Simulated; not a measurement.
## Relaxing CaS/ZrS superlattice along [001] (32 atoms)

How does CaS/ZrS superlattice along [001] (32 atoms) relax, and what do bonds and levels look like afterwards?

Calculated with an electronic-structure code; Kohn-Sham DFT, PBE, PAW (set soft_2), plane waves.

### 1. The structure

The cell holds 32 atoms: 8 Ca, 16 S and 8 Zr. Cell: a = 3.712 Å, b = 3.712 Å, c = 45.095 Å, α = 90.0°, β = 90.0°, γ = 90.0°. It derives from CaS and ZrS. Rock-salt lattice with in-plane constant 5.25 Å; 4 periods of CaS and 4 of ZrS along [001], 1 x 1 in-plane cells; the two parts stretched along z by 1.1474 and 1.0; not relaxed, displaced by a Gaussian of 0.02 Å. Regions: CaS, 16 atoms (8 Ca and 8 S); ZrS, 16 atoms (8 Zr and 8 S).

What the set-up can't give: The cell is under 6 Å thick along two periodic directions, so every atom has periodic images of itself close by, which move with it and show among its neighbours and in g(r). The host structure and its lattice constant were typed by rule, without a check against the phase diagram.

### 2. Cell and atoms relaxed

Cell and atoms are freed together, to release stress as well as forces.

input.yaml

```yaml
crystal:
  lattice:
    - [3.71231, 0.0, 0.0]
    - [0.0, 3.71231, 0.0]
    - [0.0, 0.0, 45.0954]
  atoms:
    - { symbol: Ca, position: [0.99893, 0.9979, 0.99933] }
    - { symbol: S, position: [0.49917, 0.50358, 0.99968] }
    - { symbol: Ca, position: [0.50654, 0.50453, 0.06662] }
    - { symbol: S, position: [0.00563, 0.00875, 0.0675] }
    - { symbol: Ca, position: [0.00427, 0.00678, 0.13384] }
    - { symbol: S, position: [0.49873, 0.49398, 0.13401] }
    - { symbol: Ca, position: [0.50434, 0.49401, 0.20004] }
    - { symbol: S, position: [0.00057, 0.99897, 0.20084] }
    - { symbol: Ca, position: [0.9946, 0.99655, 0.26785] }
    - { symbol: S, position: [0.50404, 0.49333, 0.26706] }
    - { symbol: Ca, position: [0.49137, 0.4977, 0.33365] }
    - { symbol: S, position: [7.0e-05, 0.99846, 0.33387] }
    - { symbol: Ca, position: [0.99304, 0.99953, 0.40057] }
    - { symbol: S, position: [0.4997, 0.48408, 0.40004] }
    - { symbol: Ca, position: [0.50828, 0.49102, 0.4667] }
    - { symbol: S, position: [0.98893, 0.99761, 0.46766] }
    - { symbol: Zr, position: [0.99674, 0.99977, 0.53407] }
    - { symbol: S, position: [0.49743, 0.50212, 0.53442] }
    - { symbol: Zr, position: [0.49385, 0.49749, 0.5921] }
    - { symbol: S, position: [0.0, 0.99744, 0.59215] }
    - { symbol: Zr, position: [0.0039, 0.00206, 0.65106] }
    - { symbol: S, position: [0.50335, 0.51092, 0.64999] }
    - { symbol: Zr, position: [0.49779, 0.49137, 0.70854] }
    - { symbol: S, position: [0.99563, 0.99671, 0.7091] }
    - { symbol: Zr, position: [0.00081, 0.99266, 0.767] }
    - { symbol: S, position: [0.50251, 0.50659, 0.76736] }
    - { symbol: Zr, position: [0.49858, 0.4992, 0.82536] }
    - { symbol: S, position: [0.9893, 0.99803, 0.82561] }
    - { symbol: Zr, position: [0.00037, 0.01201, 0.88323] }
    - { symbol: S, position: [0.51007, 0.49686, 0.88395] }
    - { symbol: Zr, position: [0.50468, 0.49492, 0.94204] }
    - { symbol: S, position: [0.00273, 0.00117, 0.94129] }
kpoints:
  mp_grid: { grid: [4, 4, 1] }
hamiltonian:
  xc: pbe
scf:
  occupations: { method: fermi_dirac, width: 0.025 }
output:
  forces: true
relax:
  f_tol: 0.03
  max_steps: 50
  cell: {}
```

Command:

```sh
dft run input.yaml --threads 4 --pin off --max-ram 8192MiB --backend cpu --events-out ev --progress --plain --runs-dir out
```

Numbers of over 12 decimals in the logs are rounded to 6 here.

What it wrote:

```text
Engine: dft, x86_64-unknown-linux-gnu
Pseudopotentials: kind: paw
Pseudopotential: Ca, paw, valence charge 10, recommended cutoff 420 eV (normal), Ca.paw
Pseudopotential: S, paw, valence charge 6, recommended cutoff 420 eV (normal), S.paw
Pseudopotential: Zr, paw, valence charge 12, recommended cutoff 420 eV (normal), Zr.paw
Functional definition: PBE
  parameter kappa = 0.804
  parameter beta = 0.066725
  exchange = pbe_x(kappa = kappa, mu = beta*pi^2/3)
  correlation = pbe_c(beta = beta)
Crystal: 32 atoms, lattice volume = 621.471 Å³
Basis set: ecut = 420 eV, 12143 PW (Γ), exchange–correlation on 50×50×640 points (8 copies of the dense FFT grid, shifted against one another)
Bands: 168, of which v1, the nominal top of the filled ones, is band 136 counted from 1 (135 counted from 0)
Symmetry: 1 space group operations
Space group: P1 (ITA 1), of the structure as read, at distance tolerance 8.5e-5 Å
k-points: 10 of 16 (time reversal used)
Non-local potential: Ca, projectors of the file, l = 0: 3, l = 1: 2, l = 2: 2
Non-local potential: S, projectors of the file, l = 0: 2, l = 1: 2, l = 2: 2
Non-local potential: Zr, projectors of the file, l = 0: 3, l = 1: 2, l = 2: 2, l = 3: 2
PAW form: soft (Blöchl's): semilocal exchange-correlation on the pseudo side does not see the compensation charge
PAW one-centre angular grid: Ca, 110 points (default); XC on 64 Gauss nodes
PAW one-centre angular grid: S, 110 points (default); XC on 64 Gauss nodes
PAW one-centre angular grid: Zr, 590 points (default); XC on 64 Gauss nodes
Initial density: superposition of atomic densities (neutral atoms: chi_scale 0, normalization atom), corrected by the library's trained network
Initial wavefunctions: pseudopotential atomic-orbital guess
Functional: x = pbe(κ = 0.804, μ = 0.219515), c = pbe(β = 0.066725)
SCF iter   1: F=—  HF=-62492.438748 eV  |F-HF|=—  |Δ(HF+E_count)|=         —  Δρ=3.41e-3  dr2=3.52e0  ethr=1.77e-3  ⟨swp⟩=7.4  Hψ=7447  notcnv=0  defer=65
preconditioner: auto → Kerker (q_TF=auto, 2.377 Å⁻¹)  [metal: Δε(μ)=0.028 eV  Ē_g=7.820 eV  σ=0.025 eV  W_gap=0.26  n_scr=126 (ndim 8)  ℏωp=17.9 eV  f_vac=0.000  D(μ)=14.10/eV (n_scr^D=88)]
SCF iter   2: F=—  HF=-62492.401625 eV  |F-HF|=—  |Δ(HF+E_count)|=   3.71e-2  Δρ=1.89e-3  dr2=2.07e0  ethr=1.29e-3  ⟨swp⟩=1.1  Hψ=1941  notcnv=0  defer=73
SCF iter   3: F=—  HF=-62492.366315 eV  |F-HF|=—  |Δ(HF+E_count)|=   3.53e-2  Δρ=8.53e-4  dr2=9.16e-1  ethr=7.61e-4  ⟨swp⟩=1.0  Hψ=1463  notcnv=0  defer=89
SCF iter   4: F=—  HF=-62492.341869 eV  |F-HF|=—  |Δ(HF+E_count)|=   2.44e-2  Δρ=7.35e-4  dr2=3.75e-1  ethr=3.37e-4  ⟨swp⟩=1.9  Hψ=1685  notcnv=0  defer=139
SCF iter   5: F=—  HF=-62492.331589 eV  |F-HF|=—  |Δ(HF+E_count)|=   1.03e-2  Δρ=5.02e-4  dr2=2.12e-1  ethr=1.38e-4  ⟨swp⟩=1.9  Hψ=1785  notcnv=0  defer=209
SCF iter   6: F=—  HF=-62492.323214 eV  |F-HF|=—  |Δ(HF+E_count)|=   8.37e-3  Δρ=4.44e-4  dr2=1.49e-1  ethr=7.80e-5  ⟨swp⟩=1.9  Hψ=1491  notcnv=0  defer=215
SCF iter   7: F=—  HF=-62492.314346 eV  |F-HF|=—  |Δ(HF+E_count)|=   8.87e-3  Δρ=3.84e-4  dr2=6.16e-2  ethr=5.47e-5  ⟨swp⟩=2.7  Hψ=1900  notcnv=0  defer=217
SCF iter   8: F=—  HF=-62492.310820 eV  |F-HF|=—  |Δ(HF+E_count)|=   3.53e-3  Δρ=2.73e-4  dr2=5.00e-2  ethr=2.26e-5  ⟨swp⟩=2.4  Hψ=1779  notcnv=0  defer=214
SCF iter   9: F=—  HF=-62492.307976 eV  |F-HF|=—  |Δ(HF+E_count)|=   2.84e-3  Δρ=2.93e-4  dr2=3.05e-2  ethr=1.84e-5  ⟨swp⟩=2.4  Hψ=1717  notcnv=0  defer=214
SCF iter  10: F=—  HF=-62492.307237 eV  |F-HF|=—  |Δ(HF+E_count)|=   7.39e-4  Δρ=2.36e-4  dr2=4.96e-2  ethr=1.12e-5  ⟨swp⟩=2.2  Hψ=1907  notcnv=0  defer=214
SCF iter  11: F=—  HF=-62492.305112 eV  |F-HF|=—  |Δ(HF+E_count)|=   2.13e-3  Δρ=1.69e-4  dr2=3.28e-3  ethr=1.12e-5  ⟨swp⟩=2.3  Hψ=1791  notcnv=0  defer=210
SCF iter  12: F=—  HF=-62492.304788 eV  |F-HF|=—  |Δ(HF+E_count)|=   3.24e-4  Δρ=9.07e-5  dr2=2.23e-3  ethr=1.21e-6  ⟨swp⟩=2.0  Hψ=2238  notcnv=0  defer=210
SCF iter  13: F=—  HF=-62492.304600 eV  |F-HF|=—  |Δ(HF+E_count)|=   1.88e-4  Δρ=4.74e-5  dr2=5.34e-4  ethr=8.19e-7  ⟨swp⟩=2.2  Hψ=1638  notcnv=0  defer=210
SCF iter  14: F=—  HF=-62492.304539 eV  |F-HF|=—  |Δ(HF+E_count)|=   6.17e-5  Δρ=2.64e-5  dr2=2.29e-4  ethr=1.96e-7  ⟨swp⟩=2.0  Hψ=1730  notcnv=0  defer=210
SCF iter  15: F=—  HF=-62492.304525 eV  |F-HF|=—  |Δ(HF+E_count)|=   1.39e-5  Δρ=1.62e-5  dr2=1.43e-4  ethr=8.43e-8  ⟨swp⟩=2.0  Hψ=1682  notcnv=0  defer=210
SCF iter  16: F=—  HF=-62492.304515 eV  |F-HF|=—  |Δ(HF+E_count)|=   9.73e-6  Δρ=1.37e-5  dr2=1.04e-4  ethr=5.27e-8  ⟨swp⟩=2.0  Hψ=1556  notcnv=0  defer=210
SCF iter  17: F=—  HF=-62492.304508 eV  |F-HF|=—  |Δ(HF+E_count)|=   6.70e-6  Δρ=1.35e-5  dr2=4.03e-5  ethr=3.84e-8  ⟨swp⟩=1.8  Hψ=1672  notcnv=0  defer=210
SCF iter  18: F=—  HF=-62492.303498 eV  |F-HF|=—  |Δ(HF+E_count)|=   1.01e-3  Δρ=8.92e-6  dr2=7.12e-6  ethr=1.48e-8  ⟨swp⟩=2.0  Hψ=2380  notcnv=0  defer=210
SCF iter  19: F=—  HF=-62492.303497 eV  |F-HF|=—  |Δ(HF+E_count)|=   6.89e-7  Δρ=4.35e-6  dr2=1.37e-6  ethr=2.62e-9  ⟨swp⟩=2.1  Hψ=1765  notcnv=0  defer=210
SCF iter  20: F=—  HF=-62492.303497 eV  |F-HF|=—  |Δ(HF+E_count)|=   1.90e-7  Δρ=2.20e-6  dr2=5.47e-7  ethr=5.03e-10  ⟨swp⟩=2.1  Hψ=2363  notcnv=0  defer=210
[...]
relax step   5: F+E_penalty+E_count = -62494.34125148 eV  Δ(F+E_penalty+E_count) = -4.948e-2 eV  max|allowed force component| = 4.108e-1 eV/Å  Δτ_max = 0.1931 Å  P = +1.605 GPa  Ω = 637.034 Å³  energy of the carried Pulay correction = -1.445e-3 eV  (12 SCF iters, dr2 threshold 3.20e-6 eV, accepted)
relax step   6: F+E_penalty+E_count = -62494.42882260 eV  Δ(F+E_penalty+E_count) = -8.757e-2 eV  max|allowed force component| = 5.646e-1 eV/Å  Δτ_max = 0.1925 Å  P = -0.051 GPa  Ω = 647.310 Å³  energy of the carried Pulay correction = -2.379e-3 eV  (10 SCF iters, dr2 threshold 3.20e-6 eV, accepted)
relax step   7: F+E_penalty+E_count = -62494.53621641 eV  Δ(F+E_penalty+E_count) = -1.074e-1 eV  max|allowed force component| = 2.828e-1 eV/Å  Δτ_max = 0.2000 Å  P = -0.154 GPa  Ω = 650.434 Å³  energy of the carried Pulay correction = -2.660e-3 eV  (12 SCF iters, dr2 threshold 3.20e-6 eV, accepted)
relax step   8: F+E_penalty+E_count = -62494.70293424 eV  Δ(F+E_penalty+E_count) = -1.667e-1 eV  max|allowed force component| = 9.701e-2 eV/Å  Δτ_max = 0.0925 Å  P = -0.153 GPa  Ω = 650.110 Å³  energy of the carried Pulay correction = -2.631e-3 eV  (11 SCF iters, dr2 threshold 3.20e-6 eV, accepted)
relax step   9: F+E_penalty+E_count = -62494.74555325 eV  Δ(F+E_penalty+E_count) = -4.262e-2 eV  max|allowed force component| = 1.727e-1 eV/Å  Δτ_max = 0.2000 Å  P = +0.434 GPa  Ω = 647.357 Å³  energy of the carried Pulay correction = -2.383e-3 eV  (10 SCF iters, dr2 threshold 6.42e-7 eV, accepted)
relax step  10: F+E_penalty+E_count = -62494.80967473 eV  Δ(F+E_penalty+E_count) = -6.412e-2 eV  max|allowed force component| = 8.183e-2 eV/Å  Δτ_max = 0.1179 Å  P = -0.068 GPa  Ω = 651.721 Å³  energy of the carried Pulay correction = -2.776e-3 eV  (10 SCF iters, dr2 threshold 2.64e-6 eV, accepted)
relax step  11: F+E_penalty+E_count = -62494.81933354 eV  Δ(F+E_penalty+E_count) = -9.659e-3 eV  max|allowed force component| = 5.547e-2 eV/Å  Δτ_max = 0.0460 Å  P = +0.101 GPa  Ω = 650.279 Å³  energy of the carried Pulay correction = -2.646e-3 eV  (10 SCF iters, dr2 threshold 4.19e-7 eV, accepted)
relax step  12: F+E_penalty+E_count = -62494.80835972 eV  Δ(F+E_penalty+E_count) = +1.097e-2 eV  max|allowed force component| = 1.425e-1 eV/Å  Δτ_max = 0.0654 Å  P = +0.122 GPa  Ω = 650.774 Å³  energy of the carried Pulay correction = -2.691e-3 eV  (11 SCF iters, dr2 threshold 1.92e-7 eV, rejected (line search))
relax step  13: F+E_penalty+E_count = -62494.82193161 eV  Δ(F+E_penalty+E_count) = -2.598e-3 eV  max|allowed force component| = 1.288e-2 eV/Å  Δτ_max = 0.0262 Å  P = -0.017 GPa  Ω = 651.562 Å³  energy of the carried Pulay correction = -2.761e-3 eV  (15 SCF iters, accepted)
relax step  14: F+E_penalty+E_count = -62494.82580627 eV  Δ(F+E_penalty+E_count) = -3.875e-3 eV  max|allowed force component| = 1.299e-2 eV/Å  Δτ_max = 0.0000 Å  P = -0.014 GPa  Ω = 651.562 Å³  stress off target by 4.47e-2 GPa  SCF on the basis re-selected at this cell (its energy is not comparable with the rows above)  (7 SCF iters)
basis re-selected at this cell: Δ(F+E_penalty+E_count) = -3.875e-3 eV, ΔP = +0.003 GPa vs the last step (what re-selecting the basis moved, of the pressure what is left beyond the Pulay correction that the steps carried, after the strain that the cell walked since its last selection, [...]
SCF converged after 7 iterations
Free energy (F): -62494.825806 eV
Harris-Foulkes:  -62494.825806 eV  (|F-HF|=2.04e-10)
Internal energy: -62494.802944 eV  (E = F + TS)
E sigma→0 (E₀):  -62494.814375 eV
Entropy (-TS):   -0.022862 eV (-0.714 meV/atom)
Fermi energy:    11.029591 eV
--- Per-component energies (eV) ---
  E_band       = -1748.654462
  E_kinetic    = 6642.816031
  E_local      = -23929.284007  (includes V_loc(G=0)·N_el)
  E_nonlocal   = 1599.434487
  E_hartree    = 9755.801023
  E_xc         = -3973.245177
  E_vxc        = -4334.707722  (∫ρ·V_xc dr)
  E_paw        = -40105.175609  (= ΣΔE_a)
  E_vpaw       = -1238.516277  (= ΣTr[D̂ρ^β])
  E_aug_tail   = 0.000173  (compensation charges beyond the density's cutoff)
  E_ewald      = -12485.149867
  E_smearing   = -0.022862  (= −TS)
  E_closure    = -0.000000  (closes the sum)
  Σ components = -62494.825806   (vs F -62494.825806, Δ=0.00e0)
--- Forces (eV/Å), atoms counted from 1 ---
  atom   1  Ca    -0.00037970     0.00247579     0.00066013
  atom   2  S      0.00110113    -0.00266802     0.00210942
  atom   3  Ca     0.00156862    -0.00222099    -0.00091296
  atom   4  S      0.00108956    -0.00099516     0.00183770
  atom   5  Ca     0.00084575    -0.00110895     0.00081520
  atom   6  S      0.00095094    -0.00091064    -0.00152430
  atom   7  Ca     0.00040922    -0.00026378     0.00070421
  atom   8  S      0.00042300    -0.00010246     0.00073735
  atom   9  Ca     0.00008173     0.00018693    -0.00158551
  atom  10  S      0.00009436     0.00002850     0.00099021
  atom  11  Ca    -0.00048166     0.00050341    -0.00093192
  atom  12  S     -0.00063786     0.00075150     0.00197894
  atom  13  Ca    -0.00084808     0.00114091     0.00190900
  atom  14  S     -0.00058626     0.00016451    -0.00222186
[...]
atom  31  Zr    -0.00068961    -0.00450158    -0.01000439
  atom  32  S      0.00161549     0.00072845    -0.00027370
  max |Σ_I F_I| component: 4.14e-6 eV/Å
--- Stress (GPa, compression-positive) ---
        0.008600      -0.015192      -0.015696
       -0.015192      -0.011588       0.006261
       -0.015696       0.006261      -0.039997
  P = ⅓ Tr σ = -0.0143 GPa (-0.143 kbar)
--- Relaxed structure (13 steps of the walk, 12 accepted, 1 SCFs on fresh bases) ---
  F+E_penalty+E_count = -62494.82580627 eV   max|allowed force component| = 1.299e-2 eV/Å   (the final SCF, on the basis selected at the relaxed cell)
  cell:  # Å, volume = 651.5615 Å³
    - [3.797778, 0.000866722, 0.000688353]
    - [0.000866722, 3.911861, -0.053446]
    - [0.00836179, -0.649231, 43.866235]
  atoms:
    - { symbol: Ca, position: [0.997763, 0.929994, 1.004852] }
    - { symbol: S, position: [0.497734, 0.428796, 1.002659] }
    - { symbol: Ca, position: [0.497410, 0.449663, 0.070176] }
    - { symbol: S, position: [-0.00257557, -0.050288, 0.070207] }
[...]
- { symbol: S, position: [-0.00179908, -0.087463, 0.942753] }
```

The job ended after 4.9 min (4 threads of Intel Xeon 6975P-C (Granite Rapids), shared host; peak memory 2.5 GiB; 19 min of CPU time).

Step by step:

```csv
step,energy less that of the first step (eV),largest force component (eV/Å),pressure (GPa),volume (Å³)
1,0.0000,0.8697,5.38,621.47
2,-1.3742,0.4392,-1.13,658.68
3,-1.7523,0.3990,-0.21,650.63
4,-1.9883,0.5738,0.81,642.38
5,-2.0378,0.4108,1.61,637.03
6,-2.1253,0.5646,-0.05,647.31
7,-2.2327,0.2828,-0.15,650.43
8,-2.3994,0.0970,-0.15,650.11
9,-2.4421,0.1727,0.43,647.36
10,-2.5062,0.0818,-0.07,651.72
11,-2.5158,0.0555,0.10,650.28
12,-2.5049,0.1425,0.12,650.77
13,-2.5184,0.0129,-0.02,651.56
14*,-2.5223,0.0130,-0.01,651.56
```

Relaxation steps marked * repeat the geometry before them on a plane-wave basis chosen anew for their cell, so energy and pressure can jump there. Relaxation step 12 was tried and not accepted.

```csv
cell as run,before,after,change
a (Å),3.712,3.798,+2.3 %
b (Å),3.712,3.912,+5.4 %
c (Å),45.095,43.871,-2.7 %
α (°),90.00,91.63,+1.8 %
β (°),90.00,89.98,-0.0 %
γ (°),90.00,89.97,-0.0 %
volume (Å³/atom),19.42,20.36,+4.8 %
```

The atoms that moved most (Å, as changes of fractional coordinates times the final cell):

```csv
atom,dx,dy,dz,length
Zr19,0.025,-0.287,-0.321,0.431
Zr27,0.002,-0.350,-0.236,0.422
S18,0.017,0.328,-0.246,0.410
Zr31,-0.025,-0.380,-0.144,0.407
Zr23,0.011,-0.280,-0.287,0.401
Zr17,0.020,0.394,-0.051,0.397
Ca1,-0.004,-0.269,0.246,0.365
S32,-0.017,-0.348,0.069,0.355
```

The relaxed structure:

```xyz
32
Lattice="3.7978 0.0009 0.0007 0.0009 3.9119 -0.0534 0.0084 -0.6492 43.8662" Properties=species:S:1:pos:R:3 pbc="T T T"
Ca    3.7985    2.9865   44.0300
S     1.8990    1.0269   43.9603
Ca    1.8900    1.7139    3.0548
S    -0.0093   -0.2423    3.0825
Ca   -0.0073   -0.2063    5.9946
S     1.8920    1.7498    5.9511
Ca    1.8957    1.7842    8.8663
S    -0.0028    3.7397    8.8375
Ca    3.7995    3.7745   11.7446
S     1.9001    1.8182   11.7723
Ca    1.9047    1.8522   14.6695
S     0.0063    3.8080   14.6590
Ca    3.8076    3.8440   17.5565
S     1.9082    1.8874   17.5815
Ca    1.9103    1.9198   20.4481
S     3.8099    3.8790   20.5177
Zr    3.8112    3.9586   23.3235
S     1.9113    1.9454   23.1708
Zr    1.9055    1.2755   25.6254
S     0.0089    3.3515   25.8994
Zr    0.0123   -0.0780   28.5855
S     1.9113    1.7771   28.2369
Zr    1.9081    1.1831   30.7677
S     3.8072    3.2384   31.0759
Zr    0.0082    3.7175   33.7080
S     1.9074    1.6633   33.4000
Zr    1.9029    1.0674   35.9435
S     3.8022    3.1245   36.2395
Zr    0.0082   -0.2864   38.9041
S     1.9062    1.5496   38.5767
Zr    1.9000    0.9453   41.1537
S     0.0010   -0.9542   41.3596
```

The relaxation changed the energy by -78.8 meV/atom, and atoms moved by 0.29 Å r.m.s., 0.43 Å at most.

### 3. Structure statistics after relaxation

Density 3.98 g/cm³, 20.36 Å³ an atom.

g(r), total and by pair (bins of 0.2 Å):

```csv
r (Å),total,S-S,S-Ca,S-Zr,Ca-Ca,Ca-Zr,Zr-Zr
2.50,0.31,0.00,0.00,1.25,0.00,0.00,0.00
2.70,4.43,0.00,9.25,8.45,0.00,0.00,0.00
2.90,1.72,0.00,3.35,3.56,0.00,0.00,0.00
3.10,0.40,0.00,0.00,0.00,0.00,0.00,6.45
3.30,0.18,0.71,0.00,0.00,0.00,0.00,0.00
3.50,0.09,0.35,0.00,0.00,0.00,0.00,0.00
3.70,2.08,5.46,0.00,0.00,4.55,0.00,6.80
3.90,2.91,4.67,0.00,0.00,18.60,1.02,7.36
4.10,0.80,1.23,0.00,0.96,0.00,1.00,2.00
4.30,0.49,0.68,0.00,0.64,0.00,0.00,2.60
4.50,0.12,0.00,0.00,0.48,0.00,0.00,0.00
4.70,1.39,0.00,2.86,2.71,0.00,0.00,0.00
4.90,0.72,0.00,2.73,0.17,0.00,0.00,0.00
5.10,0.35,0.46,0.00,0.62,0.00,0.00,1.22
5.30,0.19,0.00,0.00,0.45,0.00,0.30,0.59
5.50,1.48,2.43,0.00,1.33,4.33,0.00,4.33
5.70,0.62,0.00,0.00,2.25,0.49,0.24,0.00
5.90,0.43,0.36,0.23,0.45,0.95,0.00,1.84
6.10,2.70,0.00,6.53,4.16,0.00,0.22,0.00
6.30,1.51,1.62,1.39,1.82,0.00,0.00,4.86
6.50,1.35,1.71,1.96,0.78,0.00,0.39,3.07
6.70,1.13,1.99,0.00,0.00,5.80,1.08,2.19
6.90,1.31,2.58,0.00,0.00,7.20,1.18,1.03
7.10,0.22,0.49,0.00,0.00,0.98,0.31,0.00
7.30,0.29,0.61,0.00,0.00,0.00,0.00,2.14
7.50,0.59,1.00,0.00,0.22,1.13,0.00,3.46
7.70,0.59,0.31,0.07,1.51,0.00,0.00,1.94
7.90,1.07,1.62,0.13,0.59,4.13,0.77,2.08
```

Bonds by pair of elements; cutoffs follow the first minimum of g(r), held within bounds set by covalent radii, and pairs that aren't listed don't count as bonded:

```csv
pair A-B,cutoff (Å),bonds,mean length (Å),spread (Å),shortest (Å),B about A,A about B
S-Ca,3.33,48,2.78,0.084,2.72,3,6
S-Zr,3.23,48,2.71,0.08,2.54,3,6
```

How many atoms have how many bonded neighbours:

```csv
element,mean,6
Ca,6,8
S,6,16
Zr,6,8
```

Bond angles, per cent of each kind in bins of 5°:

```csv
angle (°),S-Ca-S,S-Zr-S,Ca-S-Ca,Zr-S-Zr,Ca-S-Zr
70–75,0.0,0.0,0.0,12.7,0.0
75–80,0.0,10.0,0.0,1.8,0.0
80–85,0.0,11.7,0.0,5.5,0.0
85–90,41.7,23.3,41.8,10.9,0.0
90–95,38.3,21.7,38.2,34.5,80.0
95–100,0.0,0.0,0.0,3.6,0.0
100–105,0.0,3.3,0.0,10.9,0.0
105–110,0.0,10.0,0.0,0.0,0.0
110–115,0.0,0.0,0.0,0.0,0.0
115–120,0.0,0.0,0.0,0.0,0.0
120–125,0.0,0.0,0.0,0.0,0.0
125–130,0.0,0.0,0.0,0.0,0.0
130–135,0.0,0.0,0.0,0.0,0.0
135–140,0.0,0.0,0.0,0.0,0.0
140–145,0.0,0.0,0.0,0.0,0.0
145–150,0.0,0.0,0.0,0.0,0.0
150–155,0.0,1.7,0.0,0.0,0.0
155–160,0.0,3.3,0.0,5.5,0.0
160–165,0.0,0.0,0.0,0.0,10.0
165–170,0.0,11.7,0.0,10.9,0.0
170–175,0.0,3.3,0.0,3.6,0.0
175–180,20.0,0.0,20.0,0.0,10.0
```

Bond angles (no mean is given where the spread exceeds 20°):

```csv
angle,count,mean (°),spread (°)
S-Ca-S,120,-,-
S-Zr-S,120,-,-
Ca-S-Ca,110,-,-
Zr-S-Zr,110,-,-
Ca-S-Zr,20,-,-
```

By these cutoffs all Ca atoms have 6, all S atoms have 6 and all Zr atoms have 6 bonded neighbours.

[end of part 1 of 2]

[Logs are printed without paths, hosts, clocks, repeated set-up lines and the standing remarks that a program may print on its own settings, such as how far it seeks lower states.]

[Hosts, paths, dates, database ids (printed as entryN), source tags and the programs' standing remarks are cut or masked in the printed files.]
